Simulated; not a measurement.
# TlBr (model cell, started as wurtzite): phonon inputs changed

Aim: a phonon run on TlBr (model cell, started as wurtzite) at the usual settings, then tests of other inputs against it.

Method: DFT PBEsol, scalar-relativistic, plane waves, PAW; PAW set soft_1.

The structure was built from a prototype and need not be the compound's stable phase.

## 1. The starting structure

It takes space group P6_3/mmc (No. 194, hexagonal). The conventional cell has a = 5.553 Å, b = 5.553 Å, c = 6.531 Å, α = 90.00°, β = 90.00°, γ = 120.00°. Nearest to Tl lie 5 Br at 3.21 to 3.27 Å. Br has 5 Tl at 3.21 to 3.27 Å nearest. Farther neighbours and most contacts between anions are not listed.

## 2. Zone-centre response

The cell comes from relaxations at this level that are not shown. The zone centre comes first: it holds the modes that light can see, as far as symmetry allows. The response to a homogeneous field gives the Born charges and the dielectric tensor, and its change with displacement the Raman tensors.

input.yaml reads:

```yaml
crystal:
  lattice:
    - [5.5531364649, -3.0183e-06, 0.0]
    - [-2.7765656185, 4.8091587584, 0.0]
    - [0.0, 0.0, 6.5312739446]
  atoms:
    - { symbol: Tl, position: [0.3333333333, 0.6666666667, -0.0624969304] }
    - { symbol: Tl, position: [0.6666666667, 0.3333333333, 0.4375030696] }
    - { symbol: Br, position: [0.3333333333, 0.6666666667, 0.4374969304] }
    - { symbol: Br, position: [0.6666666667, 0.3333333333, 0.9374969304] }
kpoints:
  mp_grid: { grid: [8, 8, 6] }
hamiltonian:
  xc: pbesol
  pseudopotentials: { kind: paw, paw: { folder: soft_1 }, xc_functional: pbe }
scf:
  occupations: { method: fixed }
output:
  eigenvalues: true
phonons:
  method: dfpt
  dielectric: true
  rigid_motions: translations
  raman: true
```

On the command line:

```console
$ dft run input.yaml --threads 4 --pin off --max-ram 10240MiB --backend cpu --events-out ev --progress --plain --runs-dir out
```

Numbers of over 12 decimals in the logs are rounded to 6 here.

What it wrote:

```text
Warning: the atoms were moved onto the symmetric positions of the space group found under crystal.symmetry.tolerance 1.0e-5 (fractional; no operation is sought that the atoms, as they stand in a round, miss by more than twice it, and no atom is moved by as much as it), and the run uses the moved positions. Before a round's move an operation carried an atom to 4.01e-5 Å from where it should land, the largest such dist [...]
Engine: dft, aarch64-unknown-linux-gnu
Pseudopotentials: kind: paw
Pseudopotential: Tl, paw, valence charge 13, recommended cutoff 420 eV (normal), soft_1/Tl.paw
Pseudopotential: Br, paw, valence charge 7, recommended cutoff 420 eV (normal), soft_1/Br.paw
Functional definition: PBEsol
  exchange = pbesol_x
  correlation = pbesol_c
Crystal: 4 atoms, lattice volume = 174.424 Å³
Basis set: ecut = 420 eV, 3405 PW (Γ), exchange–correlation on 80×80×96 points (8 copies of the dense FFT grid, shifted against one another)
Bands: 24, of which v1, the nominal top of the filled ones, is band 20 counted from 1 (19 counted from 0)
Symmetry: 24 space group operations
k-points: 114 of 384 (irreducible under 2 space group operations, time reversal used)
Non-local potential: Tl, projectors of the file, l = 0: 2, l = 1: 2, l = 2: 2, l = 3: 1
Non-local potential: Br, projectors of the file, l = 0: 2, l = 1: 2, l = 2: 2
PAW form: soft (Blöchl's): semilocal exchange-correlation on the pseudo side does not see the compensation charge
PAW frozen core: Tl, regenerated for the run's functional, and the local potential with it (the file was generated under x = pbe(κ = 0.804, μ = 0.219515), c = pbe(β = 0.066725))
PAW frozen core: Br, regenerated for the run's functional, and the local potential with it (the file was generated under x = pbe(κ = 0.804, μ = 0.219515), c = pbe(β = 0.066725))
PAW one-centre angular grid: Tl, 590 points (default); XC on 64 Gauss nodes
PAW one-centre angular grid: Br, 110 points (default); XC on 64 Gauss nodes
Initial density: superposition of atomic densities (chi_scale 0.1, normalization cell, long waves kept (reshape's long-wave potential 0.00 eV rms))
Initial wavefunctions: pseudopotential atomic-orbital guess
Functional: x = pbesol(κ = 0.804, μ = 0.123457), c = pbesol(β = 0.046)
SCF iter   1: F=—  HF=-28072.066297 eV  |F-HF|=—  |Δ(HF+E_count)|=         —  Δρ=2.59e-2  dr2=2.34e0  ethr=3.10e-3  ⟨swp⟩=4.6  Hψ=10115  notcnv=0  defer=141
preconditioner: auto → Resta (q_TF=auto, 2.135 Å⁻¹)  ε∞=3.2  [insulator: Δε(μ)=2.392 eV  Ē_g=11.866 eV  n_scr=22 (ndim 8)  ℏωp=17.8 eV  f_vac=0.155  ε∞_Penn≈3.2]
SCF iter   2: F=—  HF=-28071.271662 eV  |F-HF|=—  |Δ(HF+E_count)|=   7.95e-1  Δρ=7.70e-3  dr2=2.25e-1  ethr=3.10e-3  ⟨swp⟩=3.0  Hψ=6199  notcnv=0  defer=226
SCF iter   3: F=—  HF=-28071.202004 eV  |F-HF|=—  |Δ(HF+E_count)|=   6.97e-2  Δρ=3.21e-3  dr2=3.64e-2  ethr=5.62e-4  ⟨swp⟩=3.4  Hψ=5268  notcnv=0  defer=228
SCF iter   4: F=—  HF=-28071.201292 eV  |F-HF|=—  |Δ(HF+E_count)|=   7.13e-4  Δρ=5.94e-4  dr2=2.03e-3  ethr=9.09e-5  ⟨swp⟩=3.0  Hψ=5451  notcnv=0  defer=226
SCF iter   5: F=—  HF=-28071.204781 eV  |F-HF|=—  |Δ(HF+E_count)|=   3.49e-3  Δρ=2.68e-4  dr2=2.39e-4  ethr=5.08e-6  ⟨swp⟩=2.9  Hψ=4055  notcnv=0  defer=228
SCF iter   6: F=—  HF=-28071.205561 eV  |F-HF|=—  |Δ(HF+E_count)|=   7.80e-4  Δρ=6.59e-5  dr2=1.20e-5  ethr=5.96e-7  ⟨swp⟩=3.2  Hψ=5159  notcnv=0  defer=228
SCF iter   7: F=—  HF=-28071.205650 eV  |F-HF|=—  |Δ(HF+E_count)|=   8.85e-5  Δρ=1.35e-5  dr2=4.40e-7  ethr=3.00e-8  ⟨swp⟩=2.7  Hψ=5396  notcnv=0  defer=171
SCF iter   8: F=—  HF=-28071.205673 eV  |F-HF|=—  |Δ(HF+E_count)|=   2.32e-5  Δρ=2.35e-6  dr2=1.07e-8  ethr=1.10e-9  ⟨swp⟩=2.3  Hψ=5254  notcnv=0  defer=53
SCF iter   9: F=—  HF=-28071.205673 eV  |F-HF|=—  |Δ(HF+E_count)|=   6.58e-8  Δρ=3.82e-7  dr2=3.40e-10  ethr=2.67e-11  ⟨swp⟩=2.0  Hψ=4949  notcnv=0  defer=77
SCF iter  10: F=-28071.205673 eV  HF=-28071.205673 eV  |F-HF|=1.46e-10  |Δ(HF+E_count)|=   1.67e-9  Δρ=6.40e-8  dr2=1.17e-11  ethr=1.00e-12  ⟨swp⟩=9.9  Hψ=18185  notcnv=0
SCF 1 converged in 10 iterations: F = -28071.205673 eV  dr2 = 1.17e-11
  greatest PAW one-centre occupation: 0.967 electrons in one spin orbital (limit 2), on the Tl atom at site 1 (counted from 0), in its partial waves of l = 2
NSCF: frozen V_eff on 2 k-points
DFPT response loops at Γ: preconditioner auto → none (the input reference at scf.mixing.eps_inf says where Resta's filter doesn't serve); β = 0.50; Broyden in place of MSR1
── the response to a field inside a basis, on 10×10×8 k-points: an SCF that follows is theirs, and a resumed run solves both again ──
Bands: 21, of which v1, the nominal top of the filled ones, is band 20 counted from 1 (19 counted from 0)
k-points: 120 of 800 (irreducible under 8 space group operations)
Initial density: handed on by an earlier stage of this run
Initial wavefunctions: pseudopotential atomic-orbital guess (no wavefunctions were taken with the density)
Eigensolver: Dense (120 Hₖ)
SCF iter   1: F=—  HF=-28071.199186 eV  |F-HF|=—  |Δ(HF+E_count)|=         —  Δρ=4.01e-5  dr2=5.55e-7  ethr=1.00e-1
preconditioner: auto → Resta (q_TF=auto, 2.135 Å⁻¹)  ε∞=3.8  [insulator: Δε(μ)=2.946 eV  Ē_g=10.604 eV  n_scr=22 (ndim 8)  ℏωp=17.8 eV  f_vac=0.210  ε∞_Penn≈3.8]
SCF iter   2: F=—  HF=-28071.199189 eV  |F-HF|=—  |Δ(HF+E_count)|=   2.89e-6  Δρ=2.15e-5  dr2=1.76e-7  ethr=1.39e-9
SCF iter   3: F=—  HF=-28071.199190 eV  |F-HF|=—  |Δ(HF+E_count)|=   1.23e-6  Δρ=1.18e-6  dr2=1.94e-9  ethr=4.41e-10
SCF iter   4: F=—  HF=-28071.199190 eV  |F-HF|=—  |Δ(HF+E_count)|=   3.56e-9  Δρ=1.87e-7  dr2=1.08e-10  ethr=4.84e-12
SCF iter   5: F=-28071.199190 eV  HF=-28071.199190 eV  |F-HF|=4.73e-11  |Δ(HF+E_count)|=  1.16e-10  Δρ=7.04e-8  dr2=2.04e-11  ethr=1.00e-12
SCF 1 converged in 5 iterations: F = -28071.199190 eV  dr2 = 2.04e-11
DFPT response loops at Γ: mixed as the last ones told, above
DFPT response loops at Γ: mixed as the last ones told, above
SCF converged after 10 iterations
Free energy (F): -28071.205673 eV
Harris-Foulkes:  -28071.205673 eV  (|F-HF|=1.46e-10)
Internal energy: -28071.205673 eV  (E = F + TS)
E sigma→0 (E₀):  -28071.205673 eV
Fermi energy:    2.306912 eV
--- Per-component energies (eV) ---
  E_band       = -196.977851
  E_kinetic    = 793.006265
  E_local      = -3022.298375  (includes V_loc(G=0)·N_el)
  E_nonlocal   = 739.776843
  E_hartree    = 1122.546785
  E_xc         = -759.621741
  E_vxc        = -465.136922  (∫ρ·V_xc dr)
  E_paw        = -24610.164064  (= ΣΔE_a)
  E_vpaw       = -487.419181  (= ΣTr[D̂ρ^β])
  E_aug_tail   = -0.000085  (compensation charges beyond the density's cutoff)
  E_ewald      = -2334.712508
  E_core_change = 0.261207  (= ΣΔE_core)
  E_smearing   = -0.000000  (= −TS)
  E_closure    = 0.000000  (closes the sum)
  Σ components = -28071.205673   (vs F -28071.205673, Δ=0.00e0)
--- Band table (eV; the first three rows and the last of 114) ---
  k-point 0: bands = [... 16 lower, 0.2004, 0.6616, 0.7271, 0.7271, 6.3022, 6.3022, 6.8858, 6.8858]
  k-point 1: bands = [... 16 lower, 0.2396, 0.6974, 0.6974, 0.9566, 6.2661, 6.2661, 6.7705, 6.7705]
  k-point 2: bands = [... 16 lower, 0.6111, 0.6111, 0.8588, 1.4897, 6.2340, 6.2340, 6.5246, 6.5246]
  k-point 113: bands = [... 16 lower, 0.8960, 0.8960, 2.2095, 2.2095, 5.2047, 5.2047, 6.7703, 6.7703]
--- Phonons (Γ-DFPT): 4 representative perturbations + reference, on 114 of 384 k-points (Σ response iterations 12) ---
  k mesh reduced under 2 symmetry operations, with k and −k counted as one. Each operation leaves every solved perturbation unchanged. A smaller set is not considered because the run solves the response to a homogeneous field
  ASR residual: 4.931e-5 → 0.000e0 eV/Å²; symmetrization residual: 9.484e-5 eV/Å²
  ASR residual per site (eV/Å²): 4.13e-5 4.13e-5 4.93e-5 4.93e-5
  Γ frequencies (cm⁻¹): 0.00 0.00 0.00 18.37 18.37 30.01 54.90 58.77 72.39 72.39 76.47 76.47
  ε∞ (high-frequency dielectric tensor):
        3.644827     0.000000     0.000000
        0.000000     3.644827     0.000000
        0.000000     0.000000     4.589909
  ε⁰ (static dielectric tensor: ions relaxed, cell fixed):
        7.294234    -0.000000     0.000000
       -0.000000     7.294234    -0.000000
        0.000000    -0.000000    16.506009
  ε⁰ − ε∞ (ionic part):
        3.649407    -0.000000     0.000000
       -0.000000     3.649407    -0.000000
        0.000000    -0.000000    11.916100
  softest optical mode at Γ: 18.37 cm⁻¹; the repairs (sum rule, projections) moved no ω² at Γ by more than (2.01 cm⁻¹)²
  Born effective charges Z* (e; rows j = field, columns β = displacement):
    site 0:
         1.47402   -0.00000    0.00000
         0.00000    1.47402    0.00000
         0.00000    0.00000    2.04712
    site 1:
         1.47402   -0.00000    0.00000
         0.00000    1.47402    0.00000
         0.00000    0.00000    2.04712
    site 2:
        -1.47402    0.00000    0.00000
        -0.00000   -1.47402    0.00000
         0.00000    0.00000   -2.04712
    site 3:
        -1.47402    0.00000    0.00000
         0.00000   -1.47402    0.00000
         0.00000    0.00000   -2.04712
  Z* charge neutrality: 3.565e-3 e pre-enforcement
  solved inside a basis spanned on kpoints, on 10×10×8 k-points: ε∞ is read to err by 1.3e-2, Z* by 1.6e-2 e (field_mesh: kpoints solves on kpoints); Z* is corrected for what the basis lacks
  Raman tensors (in the event stream and the table raman_tensors.tsv): an entry may err by 9.7e-3 Å², one of the second-order susceptibility by 2.5e-20 pm/V (basis, points and sum rule); their sum over the sites missed zero by 1.776e-15 Å² ahead of its enforcement
  optical modes at Γ without the LO–TO term, one row a degenerate level:
      ω (cm⁻¹)  modes    IR ((D/Å)²/amu)  static Raman (Å⁴/amu)  depolarisation
         18.37      2             0.0000                 0.0344           0.750
         30.01      1             0.0000                 0.0000               —
         54.90      1             0.0000                 0.0000               —
         58.77      1             3.3661                 0.0000               —
         72.39      2             0.0000               174.8086           0.750
         76.47      2             3.4904                 0.0000               —
  optical modes at Γ + LO–TO along q̂ = [1.0000, 0.0000, 0.0000]:
      ω (cm⁻¹)  modes    IR ((D/Å)²/amu)  static Raman (Å⁴/amu)  depolarisation
         18.37      2             0.0000                 0.0344           0.750
         30.01      1             0.0000                 0.0000               —
         54.90      1             0.0000                 0.0000               —
         58.77      1             3.3661                 0.0000               —
         72.39      2             0.0000               174.8086           0.750
         76.47      1             1.7452                 0.0000               —
        108.18      1             1.7452                 0.0000               —
  optical modes at Γ + LO–TO along q̂ = [0.0000, 1.0000, 0.0000]:
      ω (cm⁻¹)  modes    IR ((D/Å)²/amu)  static Raman (Å⁴/amu)  depolarisation
         18.37      2             0.0000                 0.0344           0.750
         30.01      1             0.0000                 0.0000               —
         54.90      1             0.0000                 0.0000               —
         58.77      1             3.3661                 0.0000               —
         72.39      2             0.0000               174.8086           0.750
         76.47      1             1.7452                 0.0000               —
        108.18      1             1.7452                 0.0000               —
  optical modes at Γ + LO–TO along q̂ = [0.0000, 0.0000, 1.0000]:
      ω (cm⁻¹)  modes    IR ((D/Å)²/amu)  static Raman (Å⁴/amu)  depolarisation
         18.37      2             0.0000                 0.0344           0.750
         30.01      1             0.0000                 0.0000               —
         54.90      1             0.0000                 0.0000               —
         72.39      2             0.0000               174.8086           0.750
         76.47      2             3.4904                 0.0000               —
        111.45      1             3.3661                 0.0000               —
```

Elapsed: 10 min, on 4 threads of Arm Neoverse V1, shared host; peak memory 2.7 GiB.

This step gave:

- gap on the k-mesh: 2.881 eV
- volume per atom: 43.61 Å³
- sum-rule residual before enforcement: 4.93e-5 eV/Å²
- miss of the charge sum rule: 0.003565 e
- estimated error of the dielectric tensor: 0.01256
- estimated error of the Born charges: 0.01561 e
- point group: 6/mmm
- highest optical mode at the zone centre (no LO-TO term): 76.47 cm⁻¹
- lowest optical zone-centre mode: 18.37 cm⁻¹
- mean high-frequency dielectric constant: 3.960
- largest Born charge (third of the trace): 1.665 e
- mean static dielectric constant: 10.36
- top of the zone-centre spectrum with the field: 111.5 cm⁻¹

Without the LO-TO term. Patterns of degenerate modes are one choice out of their space. Modes at Γ, with each element's share of the kinetic energy:

| mode | frequency (cm⁻¹) | symmetry | Tl % | Br % |
| --- | --- | --- | --- | --- |
| 1 | 0.0 | acoustic | 72 | 28 |
| 2 | 0.0 | acoustic | 72 | 28 |
| 3 | 0.0 | acoustic | 72 | 28 |
| 4 | 18.4 | E2g | 69 | 31 |
| 5 | 18.4 | E2g | 69 | 31 |
| 6 | 30.0 | B1g | 61 | 39 |
| 7 | 54.9 | B1g | 39 | 61 |
| 8 | 58.8 | A2u | 28 | 72 |
| 9 | 72.4 | E2g | 31 | 69 |
| 10 | 72.4 | E2g | 31 | 69 |
| 11 | 76.5 | E1u | 28 | 72 |
| 12 | 76.5 | E1u | 28 | 72 |

Displacements in mode 4 (18.4 cm⁻¹), the largest set to 1:
```
Tl1 -0.04 -0.93  0.00
Tl2  0.04  0.93  0.00
Br3  0.04  1.00  0.00
Br4 -0.04 -1.00  0.00
```

Displacements in mode 11 (76.5 cm⁻¹), the largest set to 1:
```
Tl1  0.00 -0.39  0.00
Tl2  0.00 -0.39  0.00
Br3  0.00  1.00  0.00
Br4  0.00  1.00  0.00
```

Before it was imposed, the acoustic sum rule was missed by 4.9e-5 eV/Å² and the charge sum rule by 0.0036 e. Small misses are needed for a sound result but don't prove that mesh and cutoff are converged. The lowest optical mode is real, 18.4 cm⁻¹.

(Part 1 of 2 ends here.)

[Logs are printed without paths, hosts, clocks, repeated set-up lines and the standing remarks that a program may print on its own settings, such as how far it seeks lower states.]

[Hosts, paths, dates, database ids (printed as entryN), source tags and the programs' standing remarks are cut or masked in the printed files.]
